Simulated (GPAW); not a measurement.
# Work function of 1T-ZrSe2 monolayer at several levels

Aim: the work function of both faces of 1T-ZrSe2 monolayer, and its spread over functionals and bases. Where a layer proves gapped, the work function hangs on where the smearing puts the Fermi level, and the band edges take its place.

Main program and level: GPAW 26.7.0; GPAW, PAW setups; layer in a repeated cell with vacuum, relaxation of atoms and in-plane cell, in the first sound run; inputs show where later runs differ.

### Step 1. Set-up

The cell holds 3 atoms: 2 Se and 1 Zr. Its edges and angles: a = 3.800 Å, b = 3.800 Å, c = 21.463 Å, α = 90.0°, β = 90.0°, γ = 120.0°. Vacuum lies along c.

### Step 2. Relaxation

Forces are removed first; all later runs use this geometry.

run.py reads:

```python
import json
import numpy as np
from ase import Atoms
from ase.filters import FrechetCellFilter
from ase.optimize import BFGS
from gpaw import GPAW, PW

slab = Atoms(
    ['Se', 'Zr', 'Se'],
    positions=[
        [1.90000, 1.09697, 9.00000],
        [0.00000, 0.00000, 10.73167],
        [-0.00000, 2.19393, 12.46335]],
    cell=[[3.8, 0.0, 0.0], [-1.9, 3.2909, 0.0], [0.0, 0.0, 21.4633]],
    pbc=[True, True, True])

slab.calc = GPAW(mode=PW(600), xc='PBE', kpts={'size': (9, 9, 1), 'gamma': True},
                 occupations={'name': 'fermi-dirac', 'width': 0.05}, nbands='160%',
                 convergence={'density': 1e-05}, maxiter=200,
                 symmetry={'tolerance': 1e-3}, txt='slab.txt')
result = {}
# The in-plane cell is free; stress needs a cell that repeats along all three vectors
path = []
opt = BFGS(FrechetCellFilter(slab, mask=[1, 1, 0, 0, 0, 1]), maxstep=0.2)
opt.attach(lambda: path.append((slab.get_potential_energy(), slab.positions.tolist(), slab.get_forces().tolist())))
result['relaxed'] = bool(opt.run(fmax=0.02, steps=45))
result['path'] = path
result['cell'] = slab.cell.tolist()
print('in-plane lattice', slab.cell.cellpar().round(4)[[0, 1, 5]])
energy = slab.get_potential_energy()
fermi = slab.calc.get_fermi_level()
v = slab.calc.get_electrostatic_potential().mean((0, 1)) - fermi
n = slab.calc.get_pseudo_density().mean((0, 1))
L = slab.cell[2, 2]
z = np.arange(len(v)) * L / len(v)
low, high = slab.positions[:, 2].min(), slab.positions[:, 2].max()
below, above = np.interp([low - 6.8, high + 6.8], z, v)
slopes = [np.interp(x, z, np.gradient(v, z)) for x in (low - 6.8, high + 6.8)]
eps = np.array([[slab.calc.get_eigenvalues(k, s) for k in range(len(slab.calc.get_ibz_k_points()))]
                for s in range(slab.calc.get_number_of_spins())]) - fermi
top, bottom = eps[eps < 0].max(), eps[eps > 0].min()
dipole = slab.get_dipole_moment()[2]
print(f'energy {energy:.4f} eV, Fermi level {fermi:.4f} eV, dipole {dipole:.5f} e A')
print(f'potential 6.8 A off the faces, from the Fermi level: lower {below:.4f} eV, upper {above:.4f} eV')
print(f'slope of the potential there: lower {slopes[0]:.5f}, upper {slopes[1]:.5f} eV/A')
print(f'nearest levels on the mesh: {top:.4f} and {bottom:.4f} eV')
print('magnetic moment', round(slab.get_magnetic_moment(), 3))
result.update(energy=energy, fermi=fermi, dipole=dipole, below=below, above=above, slopes=slopes, edges=[top, bottom],
              z=z.tolist(), v=v.tolist(), n=n.tolist(), positions=slab.positions.tolist(),
              forces=slab.get_forces(apply_constraint=False).tolist(), moments=slab.get_magnetic_moments().tolist())
json.dump(result, open('result.json', 'w'))
```

Run with:

```bash
OMP_NUM_THREADS=1 OPENBLAS_NUM_THREADS=1 python run.py
```

The log of the run:

```text
Step          Energy          fmax
BFGS:    0      -18.265250        1.354506
BFGS:    1      -18.326796        1.158989
BFGS:    2      -18.456515        0.410028
BFGS:    3      -18.462254        0.234415
BFGS:    4      -18.465259        0.184159
BFGS:    5      -18.477481        0.119126
BFGS:    6      -18.479008        0.044534
BFGS:    7      -18.479211        0.004039
in-plane lattice [  3.7961   3.7961 120.    ]
energy -18.4791 eV, Fermi level -2.1634 eV, dipole 0.00067 e A
potential 6.8 A off the faces, from the Fermi level: lower 5.3926 eV, upper 5.3909 eV
slope of the potential there: lower 0.00033, upper 0.00036 eV/A
nearest levels on the mesh: -0.2327 and 0.2903 eV
magnetic moment 0.0
```

It took 3.9 min on 1 thread of Intel Xeon Platinum 8488C (Sapphire Rapids), shared host; peak memory 0.38 GiB.

This step gave:

```
dipole along the normal                    : 6.74e-4 e·Å
levels nearest the Fermi level on the mesh : -0.2327, 0.2903 eV from the Fermi level
```

Table of electrostatic potential energy of an electron (without an applied field's), less the Fermi level, planar mean by z:

```tsv
z (Å)	electrostatic potential energy of an electron (without an applied field's), less the Fermi level, planar mean (eV)
0	5.39
1	5.39
2	5.39
3	5.39
4	5.39
5	5.39
6	5.39
7	5.33
8	4.09
9	-12.5
10	-5.56
11	-13.2
12	-10.0
13	0.213
14	5.13
15	5.38
16	5.39
17	5.39
18	5.39
19	5.39
20	5.39
21	5.39
```

The pseudo valence density, planar mean oscillates, so the rows of the table below give means over windows of 1 Å about each position, cut where the curve ends. Its maxima inside the range that stand out by 2 % of the span (Å: e/Å³): 8.8: 0.303, 9.6: 0.368, 10.8: 0.848, 11.8: 0.368, 12.7: 0.303. Its minima: 9.1: 0.183, 10.0: 0.351, 11.5: 0.351, 12.4: 0.183.

The pseudo valence density, planar mean by z; means over each step:

```tsv
z (Å)	pseudo valence density, planar mean (e/Å³)
5	1.1e-5
6	2.3e-4
7	0.00478
8	0.0866
9	0.258
10	0.427
11	0.633
12	0.299
13	0.195
14	0.0196
15	9.3e-4
16	4.6e-5
```

The relaxation lowered the energy of the cell by 0.216 eV (energies extrapolated to zero smearing; the optimiser's log prints free energies). The largest force left on a free atom is 0.0020 eV/Å.

### Step 3. The slab's potential

The work function is the vacuum plateau of the electrostatic potential less the Fermi level; a dipole layer lets the two faces have plateaus of their own.

This step: GPAW, PAW setups; slab in vacuum (GPAW 26.7.0).

The cell differs from the one that the last finished run ended in (c 21.463 → 21.162 Å).

run.py, as its differences from that of step 2:

```diff
@@ -3,4 +3,2 @@
 from ase import Atoms
-from ase.filters import FrechetCellFilter
-from ase.optimize import BFGS
 from gpaw import GPAW, PW
@@ -10,21 +8,14 @@
     positions=[
-        [1.90000, 1.09697, 9.00000],
-        [0.00000, 0.00000, 10.73167],
-        [-0.00000, 2.19393, 12.46335]],
-    cell=[[3.8, 0.0, 0.0], [-1.9, 3.2909, 0.0], [0.0, 0.0, 21.4633]],
-    pbc=[True, True, True])
+        [1.89804, 1.09584, 9.00000],
+        [-0.00000, -0.00000, 10.58106],
+        [-0.00000, 2.19166, 12.16214]],
+    cell=[[3.79607, -0.0, 0.0], [-1.89804, 3.2875, 0.0], [0.0, 0.0, 21.1621]],
+    pbc=[True, True, False])
 
-slab.calc = GPAW(mode=PW(600), xc='PBE', kpts={'size': (9, 9, 1), 'gamma': True},
+slab.calc = GPAW(mode=PW(400), xc='PBE', kpts={'size': (9, 9, 1), 'gamma': True},
                  occupations={'name': 'fermi-dirac', 'width': 0.05}, nbands='160%',
                  convergence={'density': 1e-05}, maxiter=200,
+                 poissonsolver={'dipolelayer': 'xy'},
                  symmetry={'tolerance': 1e-3}, txt='slab.txt')
 result = {}
-# The in-plane cell is free; stress needs a cell that repeats along all three vectors
-path = []
-opt = BFGS(FrechetCellFilter(slab, mask=[1, 1, 0, 0, 0, 1]), maxstep=0.2)
-opt.attach(lambda: path.append((slab.get_potential_energy(), slab.positions.tolist(), slab.get_forces().tolist())))
-result['relaxed'] = bool(opt.run(fmax=0.02, steps=45))
-result['path'] = path
-result['cell'] = slab.cell.tolist()
-print('in-plane lattice', slab.cell.cellpar().round(4)[[0, 1, 5]])
 energy = slab.get_potential_energy()
```

The log of the run:

```text
energy -18.3943 eV, Fermi level -2.1187 eV, dipole 0.00052 e A
potential 6.8 A off the faces, from the Fermi level: lower 5.3959 eV, upper 5.3906 eV
slope of the potential there: lower -0.00002, upper 0.00002 eV/A
nearest levels on the mesh: -0.2324 and 0.2900 eV
magnetic moment 0.0
```

Elapsed: 17 s, on 1 thread; peak memory 0.2 GiB.

Numbers from this step:

* dipole along the normal: 5.22e-4 e·Å
* levels nearest the Fermi level on the mesh: -0.2324, 0.2900 eV from the Fermi level
* upper work function: 5.391 eV
* lower work function: 5.396 eV
* upper ionisation energy: 5.623 eV

Table of electrostatic potential energy of an electron (without an applied field's), less the Fermi level, planar mean by z:

z (Å), electrostatic potential energy of an electron (without an applied field's), less the Fermi level, planar mean (eV) and a bar from the least value:
```
      0.0        5.4 ##############################
      0.5        5.4 ##############################
      1.0        5.4 ##############################
      1.5        5.4 ##############################
      2.0        5.4 ##############################
      2.5        5.4 ##############################
      3.0        5.4 ##############################
      3.5        5.4 ##############################
      4.0        5.4 ##############################
      4.5        5.4 ##############################
      5.0        5.4 ##############################
      5.5        5.4 ##############################
      6.0        5.4 ##############################
      6.5        5.4 ##############################
      7.0        5.3 ##############################
      7.5        4.9 #############################
      8.0        3.3 ###########################
      8.5       -3.3 ##################
      9.0      -14.4 ##
      9.5       -6.5 #############
     10.0       -7.3 ############
     10.5      -15.6 
     11.0      -10.2 ########
     11.5       -5.2 ###############
     12.0      -13.1 ####
     12.5       -7.5 ############
     13.0        2.0 #########################
     13.5        4.7 #############################
     14.0        5.2 ##############################
     14.5        5.4 ##############################
     15.0        5.4 ##############################
     15.5        5.4 ##############################
     16.0        5.4 ##############################
     16.5        5.4 ##############################
     17.0        5.4 ##############################
     17.5        5.4 ##############################
     18.0        5.4 ##############################
     18.5        5.4 ##############################
     19.0        5.4 ##############################
     19.5        5.4 ##############################
     20.0        5.4 ##############################
     20.5        5.4 ##############################
     21.0        5.4 ##############################
```

The pseudo valence density, planar mean oscillates, so the rows of the table below give means over windows of 1 Å about each position, cut where the curve ends. Its maxima inside the range that stand out by 2 % of the span (Å: e/Å³): 8.6: 0.303, 9.5: 0.367, 10.6: 0.872, 11.7: 0.367, 12.5: 0.303. Its minima: 9.1: 0.199, 9.7: 0.349, 11.4: 0.349, 12.1: 0.199.

The pseudo valence density, planar mean by z; means over each step:

```tsv
z (Å)	pseudo valence density, planar mean (e/Å³)
5	1.9e-5
6	3.6e-4
7	0.00775
8	0.122
9	0.273
10	0.494
11	0.566
12	0.286
13	0.161
14	0.0129
15	5.9e-4
16	3.0e-5
```

The layer is gapped, so the Fermi level lies somewhere inside the gap, set by smearing and numerics, and these work functions are no property of the material; the band edges below the vacuum level are. The potential is flat to 2.3e-5 eV/Å where it is read, so the vacuum is wide enough.

### Step 4. Self-consistent run: xc = "LDA"

The same geometry under LDA, to see how far the functional moves the levels against the vacuum.

run.py, as its differences from that of step 3:

```diff
@@ -14,3 +14,3 @@
 
-slab.calc = GPAW(mode=PW(400), xc='PBE', kpts={'size': (9, 9, 1), 'gamma': True},
+slab.calc = GPAW(mode=PW(400), xc='LDA', kpts={'size': (9, 9, 1), 'gamma': True},
                  occupations={'name': 'fermi-dirac', 'width': 0.05}, nbands='160%',
```

The log of the run:

```text
energy -20.2617 eV, Fermi level -2.3800 eV, dipole 0.00053 e A
potential 6.8 A off the faces, from the Fermi level: lower 5.6471 eV, upper 5.6417 eV
slope of the potential there: lower -0.00002, upper 0.00002 eV/A
nearest levels on the mesh: -0.1939 and 0.2521 eV
magnetic moment 0.0
```

Elapsed: 16 s, on 1 thread; peak memory 0.19 GiB.

This step gave:

- dipole along the normal: 5.26e-4 e·Å
- levels nearest the Fermi level on the mesh: -0.1939, 0.2521 eV from the Fermi level
- upper work function: 5.642 eV
- lower work function: 5.647 eV
- upper ionisation energy: 5.836 eV

Electrostatic potential energy of an electron (without an applied field's), less the Fermi level, planar mean against z:

```tsv
z (Å)	electrostatic potential energy of an electron (without an applied field's), less the Fermi level, planar mean (eV)
0.0	5.64
0.5	5.65
1.0	5.65
1.5	5.65
2.0	5.65
2.5	5.65
3.0	5.65
3.5	5.65
4.0	5.65
4.5	5.65
5.0	5.65
5.5	5.65
6.0	5.64
6.5	5.63
7.0	5.55
7.5	5.20
8.0	3.59
8.5	-3.01
9.0	-14.1
9.5	-6.23
10.0	-7.00
10.5	-15.3
11.0	-9.87
11.5	-4.91
12.0	-12.8
12.5	-7.19
13.0	2.29
13.5	4.91
14.0	5.48
14.5	5.61
15.0	5.63
15.5	5.64
16.0	5.64
16.5	5.64
17.0	5.64
17.5	5.64
18.0	5.64
18.5	5.64
19.0	5.64
19.5	5.64
20.0	5.64
20.5	5.64
21.0	5.64
```

Pseudo valence density, planar mean against z:

```tsv
z (Å)	pseudo valence density, planar mean (e/Å³)
5.5	5.2e-5
6.0	2.4e-4
6.5	0.00109
7.0	0.00530
7.5	0.0241
8.0	0.0991
8.5	0.273
9.0	0.205
9.5	0.368
10.0	0.415
10.5	0.821
11.0	0.519
11.5	0.354
12.0	0.256
12.5	0.294
13.0	0.152
13.5	0.0396
14.0	0.00857
14.5	0.00180
15.0	4.0e-4
15.5	8.6e-5
```

Force by atom:

```tsv
atom	x (eV/Å)	y (eV/Å)	z (eV/Å)	size
Se1	0.000	0.000	0.554	0.554
Zr2	0.000	0.000	0.000	0.000
Se3	0.000	0.000	-0.554	0.554
```

The highest filled level lies 0.194 eV under the Fermi level, so the ionisation energy from the upper face is 5.642 + 0.194 = 5.836 eV, against 5.623 eV in the base run.

### Step 5. Self-consistent run: xc = "vdW-DF2"

The same geometry under vdW-DF2, to see how far the functional moves the levels against the vacuum (the van der Waals functionals take revPBE setups).

run.py, as its differences from that of step 4:

```diff
@@ -14,3 +14,3 @@
 
-slab.calc = GPAW(mode=PW(400), xc='LDA', kpts={'size': (9, 9, 1), 'gamma': True},
+slab.calc = GPAW(mode=PW(400), xc='vdW-DF2', kpts={'size': (9, 9, 1), 'gamma': True},
                  occupations={'name': 'fermi-dirac', 'width': 0.05}, nbands='160%',
```

The log of the run:

```text
energy -228.9944 eV, Fermi level -2.3062 eV, dipole 0.00052 e A
potential 6.8 A off the faces, from the Fermi level: lower 5.6933 eV, upper 5.6880 eV
slope of the potential there: lower -0.00003, upper 0.00003 eV/A
nearest levels on the mesh: -0.2708 and 0.3284 eV
magnetic moment 0.0
```

Elapsed: 27 s, on 1 thread; peak memory 0.37 GiB.

This step gave:

```
dipole along the normal                    : 5.22e-4 e·Å
levels nearest the Fermi level on the mesh : -0.2708, 0.3284 eV from the Fermi level
upper work function                        : 5.688 eV
lower work function                        : 5.693 eV
upper ionisation energy                    : 5.959 eV
```

The highest filled level lies 0.271 eV under the Fermi level, so the ionisation energy from the upper face is 5.688 + 0.271 = 5.959 eV, against 5.623 eV in the base run.

### Step 6. Self-consistent run: xc = "RPBE"

The same geometry under RPBE, to see how far the functional moves the levels against the vacuum.

run.py, as its differences from that of step 5:

```diff
@@ -14,3 +14,3 @@
 
-slab.calc = GPAW(mode=PW(400), xc='vdW-DF2', kpts={'size': (9, 9, 1), 'gamma': True},
+slab.calc = GPAW(mode=PW(400), xc='RPBE', kpts={'size': (9, 9, 1), 'gamma': True},
                  occupations={'name': 'fermi-dirac', 'width': 0.05}, nbands='160%',
```

The log of the run:

```text
energy -17.4426 eV, Fermi level -2.0257 eV, dipole 0.00052 e A
potential 6.8 A off the faces, from the Fermi level: lower 5.3050 eV, upper 5.2997 eV
slope of the potential there: lower -0.00002, upper 0.00002 eV/A
nearest levels on the mesh: -0.2523 and 0.3098 eV
magnetic moment 0.0
```

The job ended after 17 s (1 thread; peak memory 0.2 GiB).

This step gave:

* dipole along the normal: 5.21e-4 e·Å
* levels nearest the Fermi level on the mesh: -0.2523, 0.3098 eV from the Fermi level
* upper work function: 5.300 eV
* lower work function: 5.305 eV
* upper ionisation energy: 5.552 eV

The highest filled level lies 0.252 eV under the Fermi level, so the ionisation energy from the upper face is 5.300 + 0.252 = 5.552 eV, against 5.623 eV in the base run.

### Step 7. OptPBE vdW: xc = "optPBE-vdW"

The same geometry under optPBE-vdW, to see how far the functional moves the levels against the vacuum (the van der Waals functionals take revPBE setups).

run.py, as its differences from that of step 6:

```diff
@@ -14,3 +14,3 @@
 
-slab.calc = GPAW(mode=PW(400), xc='RPBE', kpts={'size': (9, 9, 1), 'gamma': True},
+slab.calc = GPAW(mode=PW(400), xc='optPBE-vdW', kpts={'size': (9, 9, 1), 'gamma': True},
                  occupations={'name': 'fermi-dirac', 'width': 0.05}, nbands='160%',
```

The log of the run:

```text
energy -55.1791 eV, Fermi level -2.2592 eV, dipole 0.00052 e A
potential 6.8 A off the faces, from the Fermi level: lower 5.5865 eV, upper 5.5812 eV
slope of the potential there: lower -0.00002, upper 0.00002 eV/A
nearest levels on the mesh: -0.2546 and 0.3122 eV
magnetic moment 0.0
```

It took 27 s on 1 thread; peak memory 0.37 GiB.

Numbers from this step:

```
levels nearest the Fermi level on the mesh : -0.2546, 0.3122 eV from the Fermi level
upper work function                        : 5.581 eV
lower work function                        : 5.587 eV
upper ionisation energy                    : 5.836 eV
```

The highest filled level lies 0.255 eV under the Fermi level, so the ionisation energy from the upper face is 5.581 + 0.255 = 5.836 eV, against 5.623 eV in the base run.

### Step 8. Self-consistent run: xc = "revPBE"

The same geometry under revPBE, to see how far the functional moves the levels against the vacuum.

run.py, as its differences from that of step 7:

```diff
@@ -14,3 +14,3 @@
 
-slab.calc = GPAW(mode=PW(400), xc='optPBE-vdW', kpts={'size': (9, 9, 1), 'gamma': True},
+slab.calc = GPAW(mode=PW(400), xc='revPBE', kpts={'size': (9, 9, 1), 'gamma': True},
                  occupations={'name': 'fermi-dirac', 'width': 0.05}, nbands='160%',
```

The log of the run:

```text
energy -17.5718 eV, Fermi level -2.0332 eV, dipole 0.00052 e A
potential 6.8 A off the faces, from the Fermi level: lower 5.3050 eV, upper 5.2996 eV
slope of the potential there: lower -0.00002, upper 0.00002 eV/A
nearest levels on the mesh: -0.2471 and 0.3045 eV
magnetic moment 0.0
```

The job ended after 17 s (1 thread; peak memory 0.2 GiB).

This step gave:

```
levels nearest the Fermi level on the mesh : -0.2471, 0.3045 eV from the Fermi level
upper work function                        : 5.300 eV
lower work function                        : 5.305 eV
upper ionisation energy                    : 5.547 eV
```

The electrostatic potential energy of an electron (without an applied field's), less the Fermi level, planar mean by z:

```tsv
z (Å)	electrostatic potential energy of an electron (without an applied field's), less the Fermi level, planar mean (eV)
0	5.30
1	5.30
2	5.30
3	5.30
4	5.30
5	5.30
6	5.30
7	5.21
8	3.26
9	-14.4
10	-7.37
11	-10.2
12	-13.2
13	1.96
14	5.14
15	5.29
16	5.30
17	5.30
18	5.30
19	5.30
20	5.30
21	5.30
```

The highest filled level lies 0.247 eV under the Fermi level, so the ionisation energy from the upper face is 5.300 + 0.247 = 5.547 eV, against 5.623 eV in the base run.

### Step 9. Real-space grid: mode = "fd"

A real-space grid is a second complete basis, so it checks the plane-wave result.

run.py, as its differences from that of step 8:

```diff
@@ -3,3 +3,3 @@
 from ase import Atoms
-from gpaw import GPAW, PW
+from gpaw import GPAW
 
@@ -14,3 +14,3 @@
 
-slab.calc = GPAW(mode=PW(400), xc='revPBE', kpts={'size': (9, 9, 1), 'gamma': True},
+slab.calc = GPAW(mode='fd', h=0.18, xc='PBE', kpts={'size': (9, 9, 1), 'gamma': True},
                  occupations={'name': 'fermi-dirac', 'width': 0.05}, nbands='160%',
```

The log of the run:

```text
energy -18.4441 eV, Fermi level -5.3918 eV, dipole 0.00036 e A
potential 6.8 A off the faces, from the Fermi level: lower 5.3945 eV, upper 5.3891 eV
slope of the potential there: lower -0.00000, upper 0.00000 eV/A
nearest levels on the mesh: -0.2324 and 0.2903 eV
magnetic moment 0.0
```

Run time: 76 s. Hardware: 1 thread; peak memory 0.49 GiB.

This step gave:

```yaml
dipole_along_the_normal: 3.64e-4 e·Å
levels_nearest_the_fermi_level_on_the_mesh: -0.2324, 0.2903 eV from the Fermi level
upper_work_function: 5.389 eV
lower_work_function: 5.394 eV
upper_ionisation_energy: 5.622 eV
```

The highest filled level lies 0.232 eV under the Fermi level, so the ionisation energy from the upper face is 5.389 + 0.232 = 5.622 eV, against 5.623 eV in the base run.

(Part 1 of 2 ends here.)

[Logs are printed without paths, hosts, clocks, repeated set-up lines and the standing remarks that a program may print on its own settings, such as how far it seeks lower states.]

[Hosts, paths, dates, database ids (printed as entryN), source tags and the programs' standing remarks are cut or masked in the printed files.]
